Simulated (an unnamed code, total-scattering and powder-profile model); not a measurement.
**A powder scan of BeS2**

Simulated profile: kinematic lines, pseudo-Voigt shape with a Gaussian part from the instrument and a Lorentzian part 0.9λ/(D cos θ) + 4ε tan θ from the sample; no absorption or asymmetry.

Set-up: Cu Kα1+Kα2 X-rays, λ = 1.5406 Å (Kα1); 5° to 80° in steps of 0.01°; instrument width H² = U tan²θ + V tan θ + W with U = 0.0112, V = -0.00441, W = 0.00489 deg²; strongest peak 30000 counts, Poisson noise, background 1 % of it at low angle. The phase is pure BeS2. A made-up structure: cell and coordinates come from a PBE relaxation of a made-up starting structure. Peaks picked from the smoothed scan:

| 2θ (°) | height | FWHM (°) |
| --- | --- | --- |
| 30.608 | 21.7 | 0.226 |
| 37.089 | 100.0 | 0.252 |
| 41.579 | 11.3 | 0.269 |
| 52.482 | 11.9 | 0.308 |
| 54.390 | 16.7 | 0.325 |
| 63.689 | 1.2 | 0.366 |
| 67.643 | 8.3 | 0.394 |
| 70.693 | 7.3 | 0.399 |
| 72.870 | 5.6 | 0.412 |
| 78.979 | 2.2 | 0.431 |

Picked widths are read at half the prominence, so those of peaks with close neighbours or at the end of the range are artefacts. Each line has a Kα2 partner, which isn't picked apart here.

Q: What cell do the peaks give, and how far can it be trusted?

On hexagonal axes (1/d² = 4(h² + hk + k²)/(3a²) + l²/c²) the peaks free of neighbours at other d are 30.608° = 100, 37.089° = 011, 41.579° = 002, 52.482° = 102, 54.390° = 110, 67.643° = 201, 70.693° = 112, 72.870° = 103, 78.979° = 022. Least squares on the picked positions gives a = 3.3712 Å, c = 4.3422 Å, r.m.s. 0.0111° in 2θ. The other picked peaks are weak, overlap or lie at the end of the range, and are left out of the fit. Where Kα1 and Kα2 aren't resolved the maximum lies above the Kα1 position, which biases the cell low.

The simulation used a = 3.3719 Å, c = 4.3429 Å in P-3m1, with crystallites of 60 nm and microstrain 0.0005; 11 lines above 0.2 % of the strongest lie in the range and 10 maxima were picked. The fitted edges miss the true ones by up to 0.0007 Å.

In the true structure no condition holds for general hkl: the lattice is primitive. The space group sets no further condition on zones or rows. Absences alone leave P3, P-3, P312, P321, P3m1, P31m, P-31m, P-3m1, P6, P-6, P6/m, P622, P6mm, P-6m2, P-62m and P6/mmm; intensities must choose among them. The listed lines don't settle it: they also obey conditions that the true group lacks (for one, hhl: l=2n), since the lines that break them are weak, overlapped or out of range. Groups such as P31c, P-31c, P6_3mc, P-62c, P6_3/mmc, P6_3, P6_3/m and P6_322, each with conditions of its own, can't be excluded from this list.

Run time: 3.6 s on 4 threads of Arm Neoverse V2, shared host (unnamed code, cell relaxation, PBE, BeS2, 3 atoms, k-mesh 9×9×6, cutoff 420 eV).

[A formula made up here can match a known compound.]
